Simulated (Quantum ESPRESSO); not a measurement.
# Band extrema and thermoelectric coefficients of GeCl2 (invented, CdI2 type), part 2 of 7

Wanted: the gap, valleys, effective masses and constant-relaxation-time transport of GeCl2 (invented, CdI2 type).

Quantum ESPRESSO 7.5; DFT PBEsol, scalar-relativistic, plane waves, GBRV ultrasoft pseudopotentials.

So far, gap on the ground-state mesh (eV): step 2 (a first look on a coarse mesh) 2.37.

## Step 3: Relaxing the structure

Band edges move by tens of meV for each per cent of volume, so cell and ions are relaxed before anything is read from the bands.

Input file relax.in:

```
&CONTROL
  calculation   = 'vc-relax'
  prefix        = 'x'
  outdir        = './tmp'
  pseudo_dir    = './pseudo'
  tprnfor       = .true.
  tstress       = .true.
  forc_conv_thr = 2.0d-05
  etot_conv_thr = 1.0d-07
  nstep         = 40
/
&SYSTEM
  ibrav       = 0
  nat         = 3
  ntyp        = 2
  ecutwfc     = 45.0
  ecutrho     = 270.0
  occupations = 'fixed'
  nbnd        = 16
/
&ELECTRONS
  conv_thr         = 1.0d-11
  mixing_beta      = 0.7
  electron_maxstep = 100
/
&IONS
/
&CELL
  press_conv_thr = 0.1
/
ATOMIC_SPECIES
 Ge     72.6300  Ge.upf
 Cl     35.4500  Cl.upf
CELL_PARAMETERS angstrom
     3.592100064    0.000000000    0.000000000
    -1.796050032    3.110849908    0.000000000
     0.000000000    0.000000000    6.232940000
ATOMIC_POSITIONS crystal
 Ge     0.000000000   0.000000000   0.000000000
 Cl     0.333333333   0.666666667   0.235277000
 Cl     0.666666667   0.333333333   0.764723000
K_POINTS automatic
 9 9 4 0 0 0
```

The run is started by

```bash
> OMP_NUM_THREADS=1 mpirun -n 4 pw.x -nk 4 -in relax.in > relax.out
```

Log:

```text
[banner, memory and clock lines left out]
Program PWSCF v.7.5

     Message from routine setup:
     using ibrav=0 with symmetry is DISCOURAGED, use correct ibrav instead

     G-vector sticks info

     bravais-lattice index     =            0
     lattice parameter (alat)  =       6.7881  a.u.
     unit-cell volume          =     470.0208 (a.u.)^3
     number of atoms/cell      =            3
     number of atomic types    =            2
     number of electrons       =        28.00
     number of Kohn-Sham states=           16
     kinetic-energy cutoff     =      45.0000  Ry
     charge density cutoff     =     270.0000  Ry
     scf convergence threshold =      1.0E-11
     mixing beta               =       0.7000
     number of iterations used =            8  plain     mixing
     energy convergence thresh.=      1.0E-07
     force convergence thresh. =      2.0E-05
     press convergence thresh. =      1.0E-01
     Exchange-correlation= SLA  PW   PSX  PSC
                           (   1   4  10   8   0   0   0)
     nstep                     =           40

     celldm(1)=   6.788085  celldm(2)=   0.000000  celldm(3)=   0.000000
     celldm(4)=   0.000000  celldm(5)=   0.000000  celldm(6)=   0.000000

     crystal axes: (cart. coord. in units of alat)
               a(1) = (   1.000000   0.000000   0.000000 )
               a(2) = (  -0.500000   0.866025   0.000000 )
               a(3) = (   0.000000   0.000000   1.735180 )

     reciprocal axes: (cart. coord. in units 2 pi/alat)
               b(1) = (  1.000000  0.577350 -0.000000 )
               b(2) = (  0.000000  1.154701  0.000000 )
               b(3) = (  0.000000 -0.000000  0.576309 )

     PseudoPot. # 1 for Ge read from file:
     ./pseudo/Ge.upf
     Pseudo is Ultrasoft + core correction, Zval = 14.0
     Using radial grid of  873 points,  6 beta functions with:
                l(1) =   0
                l(2) =   0
                l(3) =   1
                l(4) =   1
                l(5) =   2
                l(6) =   2
     Q(r) pseudized with  8 coefficients,  rinner =    1.400   1.400   1.400
                                                       1.400   1.400

     PseudoPot. # 2 for Cl read from file:
     ./pseudo/Cl.upf
     Pseudo is Ultrasoft + core correction, Zval =  7.0
     Using radial grid of  909 points,  6 beta functions with:
                l(1) =   0
                l(2) =   0
                l(3) =   1
                l(4) =   1
                l(5) =   2
                l(6) =   2
     Q(r) pseudized with  8 coefficients,  rinner =    1.300   1.300   1.300
                                                       1.300   1.300

     atomic species   valence    mass     pseudopotential
     Ge               14.00    72.63000     Ge( 1.00)
     Cl                7.00    35.45000     Cl( 1.00)

     12 Sym. Ops., with inversion, found

   Cartesian axes

     site n.     atom                  positions (alat units)
         1        Ge     tau(   1) = (   0.0000000   0.0000000   0.0000000  )
         2        Cl     tau(   2) = (  -0.0000000   0.5773503   0.4082479  )
         3        Cl     tau(   3) = (   0.5000000   0.2886751   1.3269320  )

     number of k points=    43
                       cart. coord. in units 2pi/alat
        k(    1) = (   0.0000000   0.0000000   0.0000000), wk =   0.0061728
        k(    2) = (   0.0000000   0.0000000   0.1440773), wk =   0.0123457
        k(    3) = (   0.0000000   0.0000000  -0.2881546), wk =   0.0061728
        k(    4) = (   0.0000000   0.1283001   0.0000000), wk =   0.0370370
        k(    5) = (   0.0000000   0.1283001   0.1440773), wk =   0.0370370
        k(    6) = (   0.0000000   0.1283001  -0.2881546), wk =   0.0370370
        k(    7) = (   0.0000000   0.2566001   0.0000000), wk =   0.0370370
        k(    8) = (   0.0000000   0.2566001   0.1440773), wk =   0.0370370
        k(    9) = (   0.0000000   0.2566001  -0.2881546), wk =   0.0370370
        k(   10) = (   0.0000000   0.3849002   0.0000000), wk =   0.0370370
        k(   11) = (   0.0000000   0.3849002   0.1440773), wk =   0.0370370
        k(   12) = (   0.0000000   0.3849002  -0.2881546), wk =   0.0370370
        k(   13) = (   0.0000000   0.5132002   0.0000000), wk =   0.0370370
        k(   14) = (   0.0000000   0.5132002   0.1440773), wk =   0.0370370
        k(   15) = (   0.0000000   0.5132002  -0.2881546), wk =   0.0370370
        k(   16) = (   0.1111111   0.1924501   0.0000000), wk =   0.0370370
[...]
Dense  grid:    35143 G-vectors     FFT dimensions: (  36,  36,  64)

     Smooth grid:    19221 G-vectors     FFT dimensions: (  30,  30,  54)

     Initial potential from superposition of free atoms

     starting charge      27.9992, renormalised to      28.0000

     negative rho (up, down):  2.879E-02 0.000E+00
     Starting wfcs are   17 randomized atomic wfcs

     per-process dynamical memory:    53.6 Mb

     Self-consistent Calculation

     iteration #  1     ecut=    45.00 Ry     beta= 0.70
     Davidson diagonalization with overlap
     ethr =  1.00E-02,  avg # of iterations =  2.2

     Threshold (ethr) on eigenvalues was too large:
     Diagonalizing with lowered threshold

     Davidson diagonalization with overlap
     ethr =  2.20E-04,  avg # of iterations =  2.3

     negative rho (up, down):  2.944E-02 0.000E+00

     total energy              =    -279.72388845 Ry
     estimated scf accuracy    <       0.05139256 Ry

     iteration #  2     ecut=    45.00 Ry     beta= 0.70
     Davidson diagonalization with overlap
     ethr =  1.84E-04,  avg # of iterations =  2.7

     negative rho (up, down):  2.884E-02 0.000E+00

     total energy              =    -279.73439895 Ry
     estimated scf accuracy    <       0.04342603 Ry

     iteration #  3     ecut=    45.00 Ry     beta= 0.70
     Davidson diagonalization with overlap
     ethr =  1.55E-04,  avg # of iterations =  2.1

     negative rho (up, down):  2.858E-02 0.000E+00

     total energy              =    -279.74418950 Ry
     estimated scf accuracy    <       0.00100885 Ry

     iteration #  4     ecut=    45.00 Ry     beta= 0.70
     Davidson diagonalization with overlap
     ethr =  3.60E-06,  avg # of iterations =  4.5

     negative rho (up, down):  2.851E-02 0.000E+00

     total energy              =    -279.74440081 Ry
     estimated scf accuracy    <       0.00006508 Ry

     iteration #  5     ecut=    45.00 Ry     beta= 0.70
     Davidson diagonalization with overlap
     ethr =  2.32E-07,  avg # of iterations =  2.7

     negative rho (up, down):  2.851E-02 0.000E+00

     total energy              =    -279.74441334 Ry
[...]
k(   41) = (  -0.1036317   0.2991589  -0.1439920), wk =   0.0740741
        k(   42) = (  -0.1036317   0.4188224  -0.1439920), wk =   0.0740741
        k(   43) = (  -0.2072633   0.4786542  -0.1439920), wk =   0.0740741

     Dense  grid:    40411 G-vectors     FFT dimensions: (  40,  40,  64)

     Smooth grid:    21951 G-vectors     FFT dimensions: (  32,  32,  54)

     Initial potential from superposition of free atoms

     starting charge      27.9992, renormalised to      28.0000

[...]
Starting wfcs are   17 randomized atomic wfcs

     per-process dynamical memory:    61.4 Mb

     Self-consistent Calculation

[...]
c_bands:  1 eigenvalues not converged
[...]
total energy              =    -279.76359897 Ry
[...]
iteration #  6     ecut=    45.00 Ry     beta= 0.70
     Davidson diagonalization with overlap
     ethr =  5.56E-09,  avg # of iterations =  4.0

[...]
total energy              =    -279.76359981 Ry
     estimated scf accuracy    <       0.00000008 Ry

     iteration #  7     ecut=    45.00 Ry     beta= 0.70
     Davidson diagonalization with overlap
     ethr =  3.01E-10,  avg # of iterations =  3.6

[...]
total energy              =    -279.76359984 Ry
     estimated scf accuracy    <          4.8E-09 Ry

     iteration #  8     ecut=    45.00 Ry     beta= 0.70
     Davidson diagonalization with overlap
     ethr =  1.72E-11,  avg # of iterations =  3.9

     negative rho (up, down):  2.997E-02 0.000E+00

     total energy              =    -279.76359984 Ry
     estimated scf accuracy    <          4.4E-10 Ry

     iteration #  9     ecut=    45.00 Ry     beta= 0.70
     Davidson diagonalization with overlap
     ethr =  1.56E-12,  avg # of iterations =  3.4

     negative rho (up, down):  2.997E-02 0.000E+00

     total energy              =    -279.76359985 Ry
     estimated scf accuracy    <          8.0E-11 Ry

     iteration # 10     ecut=    45.00 Ry     beta= 0.70
     Davidson diagonalization with overlap
     ethr =  2.87E-13,  avg # of iterations =  3.0

     negative rho (up, down):  2.997E-02 0.000E+00

     total energy              =    -279.76359985 Ry
     estimated scf accuracy    <          5.6E-12 Ry

     iteration # 11     ecut=    45.00 Ry     beta= 0.70
     Davidson diagonalization with overlap
     ethr =  1.00E-13,  avg # of iterations =  1.2

     negative rho (up, down):  2.997E-02 0.000E+00

     total energy              =    -279.76359985 Ry
     estimated scf accuracy    <          1.2E-12 Ry

     iteration # 12     ecut=    45.00 Ry     beta= 0.70
     Davidson diagonalization with overlap
     ethr =  1.00E-13,  avg # of iterations =  1.0

     negative rho (up, down):  2.997E-02 0.000E+00

     total energy              =    -279.76359985 Ry
     estimated scf accuracy    <          2.0E-13 Ry

     iteration # 13     ecut=    45.00 Ry     beta= 0.70
     Davidson diagonalization with overlap
     ethr =  1.00E-13,  avg # of iterations =  1.0

     negative rho (up, down):  2.997E-02 0.000E+00

     End of self-consistent calculation

[...]
k =-0.0000-0.0000 0.1440 (  2761 PWs)   bands (ev):

[...]
k = 0.0000 0.0000-0.2880 (  2786 PWs)   bands (ev):

[...]
k =-0.0000 0.1197 0.0000 (  2769 PWs)   bands (ev):

[...]
k =-0.0000 0.1197 0.1440 (  2757 PWs)   bands (ev):

[...]
k =-0.0000 0.2393 0.0000 (  2747 PWs)   bands (ev):

[...]
k =-0.0000 0.2393 0.1440 (  2752 PWs)   bands (ev):

[...]
k =-0.0000 0.3590 0.0000 (  2760 PWs)   bands (ev):

[...]
k =-0.0000 0.3590 0.1440 (  2759 PWs)   bands (ev):

[...]
k =-0.0000 0.4787 0.0000 (  2746 PWs)   bands (ev):

[...]
k =-0.0000 0.4787 0.1440 (  2756 PWs)   bands (ev):

[...]
k =-0.0000 0.4787-0.2880 (  2754 PWs)   bands (ev):

[...]
k = 0.1036 0.1795-0.2880 (  2746 PWs)   bands (ev):

[...]
k = 0.1036 0.2992-0.2880 (  2748 PWs)   bands (ev):

[...]
k = 0.1036 0.4188-0.2880 (  2762 PWs)   bands (ev):

[...]
k = 0.1036 0.5385 0.0000 (  2762 PWs)   bands (ev):

[...]
k = 0.1036 0.5385 0.1440 (  2755 PWs)   bands (ev):

[...]
k = 0.1036 0.5385-0.2880 (  2770 PWs)   bands (ev):

[...]
k = 0.2073 0.3590 0.0000 (  2762 PWs)   bands (ev):

[...]
k = 0.2073 0.3590 0.1440 (  2755 PWs)   bands (ev):

[...]
k = 0.2073 0.3590-0.2880 (  2758 PWs)   bands (ev):

[...]
k = 0.2073 0.4787 0.0000 (  2760 PWs)   bands (ev):

[...]
k = 0.2073 0.4787 0.1440 (  2761 PWs)   bands (ev):

[...]
k = 0.2073 0.4787-0.2880 (  2752 PWs)   bands (ev):

[...]
k = 0.3109 0.5385 0.0000 (  2778 PWs)   bands (ev):

[...]
k = 0.3109 0.5385 0.1440 (  2754 PWs)   bands (ev):

[...]
k = 0.3109 0.5385-0.2880 (  2754 PWs)   bands (ev):

[...]
k =-0.0000 0.1197-0.1440 (  2757 PWs)   bands (ev):

[...]
k =-0.0000 0.2393-0.1440 (  2752 PWs)   bands (ev):

[...]
k =-0.0000 0.3590-0.1440 (  2759 PWs)   bands (ev):

[...]
k =-0.0000 0.4787-0.1440 (  2756 PWs)   bands (ev):

   -21.0971 -21.0871 -21.0856 -21.0805 -21.0765 -11.4709 -11.2522  -4.5797
    -1.6065  -0.2770  -0.1373   0.8709   0.8920   2.2213   6.2385   7.5305

          k =-0.1036 0.2992-0.1440 (  2755 PWs)   bands (ev):

   -21.0934 -21.0877 -21.0849 -21.0824 -21.0789 -11.7554 -11.2784  -4.2133
    -1.0288  -0.3334   0.1650   0.7560   1.0294   2.6802   6.3019   7.0928

          k =-0.1036 0.4188-0.1440 (  2756 PWs)   bands (ev):

   -21.0957 -21.0878 -21.0849 -21.0812 -21.0774 -11.5315 -11.2422  -4.4891
    -1.4604  -0.4578  -0.1549   0.7261   0.9731   2.5134   6.4257   7.4556

          k =-0.2073 0.4787-0.1440 (  2761 PWs)   bands (ev):

   -21.0945 -21.0897 -21.0834 -21.0810 -21.0781 -11.3874 -11.2410  -4.6094
    -1.3732  -0.9347  -0.4176   0.6225   0.9067   2.6602   6.9881   7.4536

     highest occupied, lowest unoccupied level (ev):     2.8450    5.1873

!    total energy              =    -279.76359985 Ry
     estimated scf accuracy    <          1.5E-14 Ry

     The total energy is the sum of the following terms:
     one-electron contribution =    -196.82023065 Ry
     hartree contribution      =     115.01949238 Ry
     xc contribution           =     -76.16451936 Ry
     ewald contribution        =    -121.79834221 Ry

     convergence has been achieved in  13 iterations

     negative rho (up, down):  2.997E-02 0.000E+00

     Forces acting on atoms (cartesian axes, Ry/au):

     atom    1 type  1   force =     0.00000000    0.00000000    0.00000000
     atom    2 type  2   force =     0.00000000    0.00000000    0.00001773
     atom    3 type  2   force =     0.00000000    0.00000000   -0.00001773

     Total force =     0.000025     Total SCF correction =     0.000000

     Computing stress (Cartesian axis) and pressure

     negative rho (up, down):  2.997E-02 0.000E+00
          total   stress  (Ry/bohr**3)                   (kbar)     P=       -0.41
  -0.00000299  -0.00000000  -0.00000000           -0.44       -0.00       -0.00
  -0.00000000  -0.00000299  -0.00000000           -0.00       -0.44       -0.00
   0.00000000   0.00000000  -0.00000248            0.00        0.00       -0.36

     XML data file, charge density, pseudopotentials, collected wavefunctions
```

Wall time 2.2 min (4 MPI ranks of Arm Neoverse V1, shared host); peak memory 0.11 GiB; 8.8 min of CPU time.

Step by step:

| step | energy less that of the first step (eV) | largest force (eV/Å) | volume (Å³) |
| --- | --- | --- | --- |
| 1 | 0.0000 | 0.9182 | 69.65 |
| 2 | -0.1427 | 0.4721 | 72.54 |
| 3 | -0.2190 | 0.0764 | 75.66 |
| 4 | -0.2370 | 0.1343 | 77.81 |
| 5 | -0.2408 | 0.1699 | 78.48 |
| 6 | -0.2466 | 0.1806 | 79.31 |
| 7 | -0.2542 | 0.1430 | 80.30 |
| 8 | -0.2579 | 0.0682 | 80.59 |
| 9 | -0.2588 | 0.0154 | 80.36 |
| 10 | -0.2589 | 0.0009 | 80.17 |
| 11 | -0.2589 | 0.0014 | 80.13 |
| 12 | -0.2589 | 0.0010 | 80.12 |
| 13 | -0.2589 | 0.0007 | 80.12 |
| 14 | -0.2589 | 0.0005 | 80.11 |
| 15 | -0.2610 | 0.0005 | 80.11 |

| conventional cell, symmetrised | before | after | change |
| --- | --- | --- | --- |
| a (Å) | 3.592 | 3.851 | +7.2 % |
| b (Å) | 3.592 | 3.851 | +7.2 % |
| c (Å) | 6.233 | 6.237 | +0.1 % |
| volume (Å³/atom) | 23.22 | 26.70 | +15.0 % |

The relaxed structure:

```
Ge Cl
1.0
     3.85135    0.00000    0.00000
    -1.92568    3.33537    0.00000
     0.00000    0.00000    6.23663
Ge Cl
1 2
Cartesian
  0.0000 0.0000 0.0000
  0.0000 2.2236 1.4674
  1.9257 1.1118 4.7692
```

Numbers from this step:

- free energy: -3806.3777 eV
- energy per atom: -1268.7926 eV
- volume per atom: 26.70 Å³
- pressure: -0.04133 GPa
- gap on the ground-state mesh: 2.342 eV

The relaxation ends with a largest force of 4.6e-4 eV/Å.

(Part 2 of 7 ends here.)

[Launcher and loader lines and one remark on files are left out of these logs.]

[Logs are printed without paths, hosts, clocks, repeated set-up lines and the standing remarks that a program may print on its own settings, such as how far it seeks lower states.]

[Hosts, paths, dates, database ids (printed as entryN), source tags and the programs' standing remarks are cut or masked in the printed files.]
